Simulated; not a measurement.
**Random alloy of the zinc-blende GaP-GaAs line, x = 0.25 (64 atoms): geometry optimisation**

How does random alloy of the zinc-blende GaP-GaAs line, x = 0.25 (64 atoms) relax, and what do bonds, charges and levels look like afterwards?

Calculated with an electronic-structure code; Kohn-Sham DFT, PBE, PAW (set soft_2), plane waves.

Report form: the programs' logs are mostly left out.

## 1. The starting structure

The cell holds 64 atoms: 32 Ga, 24 P and 8 As. Its edges and angles: a = 11.140 Å, b = 11.140 Å, c = 11.140 Å, α = 90.0°, β = 90.0°, γ = 90.0°. It derives from GaP (zinc-blende GaP-GaAs) and GaAs, repeated 2×2×2. Zinc-blende GaP-GaAs: 64 atoms, 8 of 32 P sites given to As at random, cell and internal coordinates interpolated linearly between the end members (Vegard's rule); not relaxed, displaced by a Gaussian of 0.02 Å. Lattice constants are starting values near those of PBE.

Before any run, some limits are plain. The host structure and its lattice constant were typed by rule, without a check against the phase diagram. Only the Γ point is sampled in the main run, in a cell whose shortest periodic width is 11 Å.

## 2. Single point at the start

A single point comes first, to see the forces before anything moves.

File input.yaml:

```yaml
crystal:
  lattice:
    - [11.14, 0.0, 0.0]
    - [0.0, 11.14, 0.0]
    - [0.0, 0.0, 11.14]
  atoms:
    - { symbol: Ga, position: [0.99925, 0.9999, 0.99616] }
    - { symbol: P, position: [0.12794, 0.12178, 0.12349] }
    - { symbol: Ga, position: [0.0009, 0.24776, 0.2481] }
    - { symbol: P, position: [0.12337, 0.37599, 0.37912] }
    - { symbol: Ga, position: [0.25007, 0.99799, 0.25097] }
    - { symbol: P, position: [0.37393, 0.12497, 0.37711] }
    - { symbol: Ga, position: [0.24866, 0.25002, 0.99842] }
    - { symbol: P, position: [0.37472, 0.37546, 0.12322] }
[... 52 atom lines left out ...]
    - { symbol: Ga, position: [0.7524, 0.50054, 0.74918] }
    - { symbol: P, position: [0.87592, 0.62649, 0.87613] }
    - { symbol: Ga, position: [0.74739, 0.74939, 0.50064] }
    - { symbol: As, position: [0.87612, 0.87672, 0.62636] }
kpoints:
  mp_grid: { grid: [1, 1, 1] }
hamiltonian:
  xc: pbe
scf:
  occupations: { method: fermi_dirac, width: 0.025 }
output:
  forces: true
```

On the command line:

```bash
$ dft run input.yaml --threads 4 --pin off --max-ram 8192MiB --backend cpu --events-out ev --progress --plain --runs-dir out
```

The job ended after 90 s (4 threads of Intel Xeon at 2.50GHz (Skylake/Cascade Lake), shared host; peak memory 1.8 GiB).

Read from the output:

```
free energy            : -178061.8194 eV
free energy per atom   : -2782.2159 eV/atom
SCF cycles             : 8
r.m.s. force component : 0.3517 eV/Å
longest force          : 1.345 eV/Å
Fermi energy           : 7.573 eV
```

The r.m.s. force component of 0.35 eV/Å sets the starting point.

Length of the force by element:

| element | coordination | atoms | mean length of the force (eV/Å) | spread | least | most |
| --- | --- | --- | --- | --- | --- | --- |
| As | all | 8 | 0.526 | 0.185 | 0.160 | 0.842 |
| Ga | all | 32 | 0.651 | 0.309 | 0.101 | 1.34 |
| P | all | 24 | 0.404 | 0.173 | 0.152 | 0.717 |

## 3. Cell and atoms relaxed

Cell and atoms are freed together, to release stress as well as forces.

input.yaml, as its differences from that of step 2:

```diff
@@ -15 +15,5 @@
   forces: true
+relax:
+  f_tol: 0.04
+  max_steps: 150
+  cell: {}
```

It took 7.3 min on 4 threads; peak memory 1.8 GiB.

Relaxation path:

```
step  energy less that of the first step (eV)  largest force component (eV/Å)  pressure (GPa)  volume (Å³)
   1                                   0.0000                          1.2128            0.27      1382.47
   2                                  -0.9017                          0.2351           -0.02      1384.14
   3                                  -0.9595                          0.0202           -0.01      1383.75
   4                                  -0.9603                          0.0026            0.00      1383.63
  5*                                  -0.9603                          0.0026            0.00      1383.63
```

Relaxation steps marked * repeat the geometry before them on a plane-wave basis chosen anew for their cell, so energy and pressure can jump there.

```
     cell as run  before   after  change
           a (Å)  11.140  11.143  +0.0 %
           b (Å)  11.140  11.144  +0.0 %
           c (Å)  11.140  11.143  +0.0 %
volume (Å³/atom)   21.60   21.62  +0.1 %
```

The atoms that moved most (Å, as changes of fractional coordinates times the final cell):

```csv
atom,dx,dy,dz,length
Ga11,0.014,-0.123,0.046,0.131
Ga49,-0.101,0.016,0.014,0.103
Ga47,-0.096,-0.008,0.028,0.100
Ga29,0.093,0.021,-0.028,0.099
Ga57,-0.094,-0.012,-0.023,0.098
Ga7,0.061,-0.044,0.061,0.097
Ga27,-0.008,0.049,0.080,0.094
Ga33,-0.054,-0.047,-0.056,0.091
```

The relaxation changed the energy by -15.0 meV/atom, and atoms moved by 0.059 Å r.m.s., 0.13 Å at most.

## 4. Distances and neighbours after relaxation

Bonds before and after, by the cutoffs listed below:

| pair | bonds before | bonds after | mean before (Å) | mean after (Å) | spread before (Å) | spread after (Å) |
| --- | --- | --- | --- | --- | --- | --- |
| Ga-P | 96 | 96 | 2.412 | 2.396 | 0.029 | 0.007 |
| Ga-As | 32 | 32 | 2.412 | 2.463 | 0.028 | 0.006 |

Density 4.29 g/cm³, 21.62 Å³ an atom.

g(r), total and by pair (bins of 0.2 Å):

```
r (Å)  total  Ga-Ga  Ga-P  Ga-As    P-P   P-As  As-As
 2.30   3.24   0.00  8.65   0.00   0.00   0.00   0.00
 2.50   2.69   0.00  3.42  11.25   0.00   0.00   0.00
 2.70   0.00   0.00  0.00   0.00   0.00   0.00   0.00
 2.90   0.00   0.00  0.00   0.00   0.00   0.00   0.00
 3.10   0.00   0.00  0.00   0.00   0.00   0.00   0.00
 3.30   0.00   0.00  0.00   0.00   0.00   0.00   0.00
 3.50   0.00   0.00  0.00   0.00   0.00   0.00   0.00
 3.70   0.00   0.00  0.00   0.00   0.00   0.00   0.00
 3.90   6.07  11.02  0.00   0.00  13.51  12.65  14.25
 4.10   0.59   2.30  0.00   0.00   0.00   0.18   0.00
 4.30   0.00   0.00  0.00   0.00   0.00   0.00   0.00
 4.50   1.53   0.00  3.34   2.27   0.00   0.00   0.00
 4.70   3.30   0.00  6.36   7.38   0.00   0.00   0.00
 4.90   0.00   0.00  0.00   0.00   0.00   0.00   0.00
 5.10   0.00   0.00  0.00   0.00   0.00   0.00   0.00
 5.30   0.00   0.00  0.00   0.00   0.00   0.00   0.00
 5.50   1.24   2.24  0.00   0.00   2.55   2.96   2.79
 5.70   0.42   1.08  0.00   0.00   0.79   0.36   0.55
 5.90   0.11   0.00  0.28   0.00   0.00   0.00   0.00
 6.10   2.69   0.00  5.33   5.56   0.00   0.00   0.00
 6.30   0.00   0.00  0.00   0.00   0.00   0.00   0.00
 6.50   0.00   0.00  0.00   0.00   0.00   0.00   0.00
 6.70   1.31   3.24  0.00   0.00   2.38   1.62   0.75
 6.90   3.13   5.62  0.00   0.00   6.34   7.75   6.65
 7.10   0.49   0.00  0.99   0.96   0.00   0.00   0.00
 7.30   2.14   0.00  4.26   4.30   0.00   0.00   0.00
 7.50   0.00   0.00  0.00   0.00   0.00   0.00   0.00
 7.70   0.05   0.20  0.00   0.00   0.00   0.00   0.00
```

Bonds by pair of elements; cutoffs follow the first minimum of g(r), held within bounds set by covalent radii, and pairs that aren't listed don't count as bonded:

| pair A-B | cutoff (Å) | bonds | mean length (Å) | spread (Å) | shortest (Å) | B about A | A about B |
| --- | --- | --- | --- | --- | --- | --- | --- |
| Ga-P | 2.83 | 96 | 2.40 | 0.007 | 2.38 | 3 | 4 |
| Ga-As | 2.88 | 32 | 2.46 | 0.006 | 2.45 | 1 | 4 |

How many atoms have how many bonded neighbours:

```csv
element,mean,4
As,4,8
Ga,4,32
P,4,24
```

Bond angles, per cent of each kind in bins of 5°:

```csv
angle (°),Ga-P-Ga,P-Ga-P,As-Ga-P,Ga-As-Ga,As-Ga-As
105–110,64.6,55.0,85.7,56.2,100.0
110–115,35.4,45.0,14.3,43.8,0.0
```

Bond angles (no mean is given where the spread exceeds 20°):

```csv
angle,count,mean (°),spread (°)
Ga-P-Ga,144,110,1
P-Ga-P,109,110,1
As-Ga-P,70,109,0.9
Ga-As-Ga,48,110,1
As-Ga-As,13,107,0.7
```

Rings of the network by King's shortest-path rule, up to 12 atoms, one path for each pair of neighbours; H, halogens, alkali and alkaline-earth atoms are left out, and the last column divides by all other atoms, bonded or not:

```
ring size (atoms)  rings  per network atom
                6    127              1.98
```

By these cutoffs all As atoms have 4, all Ga atoms have 4 and all P atoms have 4 bonded neighbours. The Ga-P-Ga angle averages 110° with a spread of 1.0°. All rings counted have 6 atoms.

## 5. Single point at the relaxed geometry

The electronic structure is read at the final geometry, in a run of its own.

File input.yaml:

```yaml
crystal:
  lattice:
    - [11.1431, -9.0e-05, -0.0002]
    - [-9.0e-05, 11.14355, 0.00049]
    - [-0.0002, 0.00049, 11.14267]
  atoms:
    - { symbol: Ga, position: [0.00082, 0.99881, 0.00134] }
    - { symbol: P, position: [0.1275, 0.12254, 0.12531] }
    - { symbol: Ga, position: [0.00748, 0.24964, 0.24967] }
    - { symbol: P, position: [0.12826, 0.37491, 0.37422] }
    [... 54 atom lines left out ...]
    - { symbol: Ga, position: [0.49995, 0.75049, 0.7498] }
    - { symbol: P, position: [0.6237, 0.87381, 0.87531] }
    - { symbol: Ga, position: [0.7497, 0.50731, 0.75019] }
    - { symbol: P, position: [0.87394, 0.6281, 0.87738] }
    - { symbol: Ga, position: [0.74653, 0.74699, 0.49745] }
    - { symbol: As, position: [0.87411, 0.87468, 0.62587] }
kpoints:
  mp_grid: { grid: [1, 1, 1] }
hamiltonian:
  xc: pbe
scf:
  occupations: { method: fermi_dirac, width: 0.025 }
output:
  forces: true
  stress: true
  populations: true
  dos:
    method: { smearing: { sigma: 0.08 } }
    de: 0.05
    projected: { site_lists: { As: [As], Ga: [Ga], P: [P] } }
  eigenvalues: true
  write_density: true
  write_potential: true
  volumetric_format: npy
```

Run time: 2.5 min. Hardware: 4 threads; peak memory 1.8 GiB.

The run gave:

```
free energy                                      : -178062.7798 eV
free energy per atom                             : -2782.2309 eV/atom
SCF cycles                                       : 8
pressure                                         : -0.002954 GPa
r.m.s. force component                           : 0.00086 eV/Å
longest force                                    : 0.00357 eV/Å
Fermi energy                                     : 7.563 eV
gap (highest filled to lowest empty level) : 1.137 eV
spilling of the projection                       : 0.002206
```

Löwdin charges by element (they lack the spilled electrons, 0.023 e an atom on average):

| element | coordination | atoms | mean charge (e) | spread | least | most |
| --- | --- | --- | --- | --- | --- | --- |
| As | all | 8 | -0.0448 | 0.001 | -0.0457 | -0.043 |
| Ga | all | 32 | 0.0783 | 0.0024 | 0.0741 | 0.0838 |
| P | all | 24 | -0.0291 | 0.0015 | -0.0323 | -0.026 |

States in the cell by windows of 1 eV, zero at the Fermi level; the larger projections on atomic orbitals stand beside the total:

```csv
from (eV),to (eV),total,P p,Ga p,Ga s,As p,P s
-14,-13,0.0,0.0,0.0,0.0,0.0,0.0
-13,-12,3.5,0.0,0.3,1.2,0.0,1.1
-12,-11,36.9,1.1,8.4,7.0,0.4,12.8
-11,-10,22.4,0.1,6.0,1.1,0.0,11.6
-10,-9,1.1,0.0,0.3,0.0,0.0,0.7
-9,-8,0.0,0.0,0.0,0.0,0.0,0.0
-8,-7,20.4,7.3,1.3,9.7,1.8,0.1
-7,-6,14.9,4.9,1.4,5.8,1.4,0.9
-6,-5,14.7,4.4,1.6,5.0,1.7,1.5
-5,-4,20.3,9.3,3.2,3.6,1.6,1.9
-4,-3,51.6,23.1,18.6,1.2,7.9,0.3
-3,-2,24.0,13.4,6.9,0.0,3.5,0.0
-2,-1,40.0,20.7,10.0,0.0,8.8,0.0
-1,0,6.0,3.6,0.7,0.0,1.6,0.0
0,1,11.7,0.7,2.8,4.0,0.2,2.7
1,2,22.3,3.8,7.8,5.1,1.3,1.4
2,3,35.3,6.6,10.8,6.7,2.0,3.7
3,4,21.2,5.6,8.8,2.8,1.0,0.2
```

Between -26 and -14 eV lie 320 more states.

The stored curve holds about 576 of the 656 electrons; the rest, give or take the few that broadening carries across the Fermi level, lie in deeper levels below its range.

The levels nearest the highest filled one (over half full), pooled over k-points and spins:

```
level less the highest filled one (eV)  occupation
                                -0.955           2
                                -0.925           2
                                -0.893           2
                               -0.0223           2
                               -0.0147           2
                                     0           2
                                  1.14           0
                                  1.32           0
                                  1.32           0
                                  1.33           0
                                  1.33           0
                                  1.57           0
```

Electrostatic potential energy in the ac plane at fractional y = 0.121, with atoms of P and As within 0.2 Å of it. With pseudopotentials it is smooth inside the atoms' cores, unlike the true potential.

Ten even steps from '0' (-54 eV) to '9' (11 eV), each cell a mean:
```
9999999999988999999999999988899
9999999998533689999999999743479
9999999997100389999999998500059
9999999997300489999999999610169
9999999999766899999999999876789
9999999999999999999999999999999
9998899999999999998889999999999
9974358999999999974347999999999
9830016999999999950005899999999
9851027999999999961016999999999
9986679999999999987678999999999
9999999999999999999999999999999
9999999999988999999999999988899
9999999998533689999999999778779
9999999997100389999999998799978
9999999997300489999999998799878
9999999999766899999999999877789
9999999999999999999999999999999
9998899999999999998889999999999
9974358999999999977877999999999
9830016999999999879997899999999
9841027999999999878987899999999
9986679999999999987778999999999
9999999999999999999999999999999
```
Columns run along a (11.1 Å; values clipped at the 3rd and 97th percentile), rows up along c (11.1 Å). Atoms in or near the plane, at fractional coordinates: P at (0.13, 0.13), P at (0.37, 0.38), P at (0.13, 0.63), P at (0.37, 0.87), As at (0.62, 0.13), As at (0.88, 0.38), P at (0.62, 0.63), P at (0.88, 0.88).

Valence density in the ac plane at fractional y = 0.121, with atoms of P and As within 0.2 Å of it. It is the smooth field of the valence electrons, not physical close to the nuclei.

Ten steps, logarithmic in the rise over the least value, from '0' (0 e/Å³) to '9' (23 e/Å³), each cell a mean:
```
0000000011121110000000001112111
0000000012222211000000001222221
0000000012211221000000012221221
0000000012222221000000011221221
0000000011222211000000001222221
0000000001111110000000001111111
0111211100000000111211100000000
1122222100000000122222100000000
1221122100000000122122210000000
1222122100000000122122100000000
1122221100000000122222100000000
0111111000000000111111000000000
0000000001122111000000001122211
0000000012222221000000001256521
0000000012211221000000012489841
0000000012222221000000012378731
0000000011222210000000001234321
0000000001111100000000000111110
0111211100000000112221100000000
1122222100000000125653100000000
1221122100000000148984210000000
1222122100000000137874210000000
1122221100000000123432100000000
0111111000000000011111100000000
```
Columns run along a (11.1 Å), rows up along c (11.1 Å). Atoms in or near the plane, at fractional coordinates: P at (0.13, 0.13), P at (0.37, 0.38), P at (0.13, 0.63), P at (0.37, 0.87), As at (0.62, 0.13), As at (0.88, 0.38), P at (0.62, 0.63), P at (0.88, 0.88).

Mean Löwdin charges: As -0.04, Ga +0.08, P -0.03 e. Charges this small depend on the projection, at times even in sign.

A closer look about As64, one of the 8 As atoms: 8 atoms, nearest first, numbered in the order of the input, with positions taken from that point.

```csv
atom,x,y,z,distance (Å),bonds,Löwdin charge (e)
As64,0.00,0.00,0.00,0.00,4,-0.05
Ga27,1.41,-1.38,1.46,2.45,4,0.07
Ga45,-1.43,1.42,1.42,2.46,4,0.08
Ga9,1.48,1.38,-1.40,2.46,4,0.07
Ga63,-1.42,-1.42,-1.43,2.47,4,0.08
P46,0.02,2.75,2.78,3.91,4,-0.03
P62,0.00,-2.75,2.80,3.92,4,-0.03
As38,0.02,2.77,-2.79,3.94,4,-0.05
```

The column of bonds counts only the pairs Ga-P within 2.83 Å, Ga-As within 2.88 Å; other neighbours, such as metal atoms beside each other in a compound, aren't counted, and periodic images can show an atom twice.

## 6. K-mesh 2×2×2

Large cells are often run on few k-points; this run checks whether the reference had enough.

input.yaml, as its differences from that of step 5:

```diff
@@ -8,3 +8,3 @@
 kpoints:
-  mp_grid: { grid: [1, 1, 1] }
+  mp_grid: { grid: [2, 2, 2] }
 hamiltonian:
@@ -22,4 +22 @@
   eigenvalues: true
-  write_density: true
-  write_potential: true
-  volumetric_format: npy
```

Elapsed: 13 min, on 4 threads; peak memory 6.4 GiB.

The program notes that it cut back its work space to fit the memory limit.

Geometry and reference: those of the single point at the relaxed geometry.

Forces differ from those of the single point at the relaxed geometry by 10.0 meV/Å r.m.s.; the energy by -79 meV/atom, the pressure by -0.30 GPa and the gap by +0.013 eV. It took 13 min and 8 cycles; the reference's time can't be set against it, since the two runs asked for unlike analyses.

## 7. Functional HSE06

HSE06 mixes in a quarter of exact exchange at short range, which counters self-interaction, at a higher cost.

This step: Kohn-Sham DFT, HSE06, PAW (set soft_2), plane waves.

input.yaml, as its differences from that of step 6:

```diff
@@ -8,5 +8,5 @@
 kpoints:
-  mp_grid: { grid: [2, 2, 2] }
+  mp_grid: { grid: [1, 1, 1] }
 hamiltonian:
-  xc: pbe
+  xc: hse06
 scf:
```

Run time: 30 min. Hardware: 4 threads; peak memory 4.4 GiB.

The program notes that the exchange threshold is loose for the stress and the SCF threshold is loose for the stress.

Geometry and reference: those of the single point at the relaxed geometry.

Forces differ from those of the single point at the relaxed geometry by 13 meV/Å r.m.s.; the pressure by -1.9 GPa and the gap by +0.97 eV. It took 30 min and 24 cycles; the reference's time can't be set against it, since the two runs asked for unlike analyses.

The run gave:

| Property | Result |
| --- | --- |
| free energy | -178102.4478 eV |
| free energy per atom | -2782.8507 eV/atom |
| SCF cycles | 24 |
| pressure | -1.936 GPa |
| r.m.s. force component | 0.01319 eV/Å |
| longest force | 0.04568 eV/Å |
| Fermi energy | 7.592 eV |
| gap (highest filled to lowest empty level) | 2.104 eV |
| spilling of the projection | 0.002261 |

Löwdin charges by element (they lack the spilled electrons, 0.023 e an atom on average):

```
element  coordination  atoms  mean charge (e)  spread    least     most
     As           all      8           -0.086  0.0012  -0.0872  -0.0838
     Ga           all     32            0.121  0.0032    0.116    0.128
      P           all     24          -0.0706  0.0019  -0.0745  -0.0667
```

(Part 1 of 2 ends here.)

[Logs are printed without paths, hosts, clocks, repeated set-up lines and the standing remarks that a program may print on its own settings, such as how far it seeks lower states.]

[Hosts, paths, dates, database ids (printed as entryN), source tags and the programs' standing remarks are cut or masked in the printed files.]
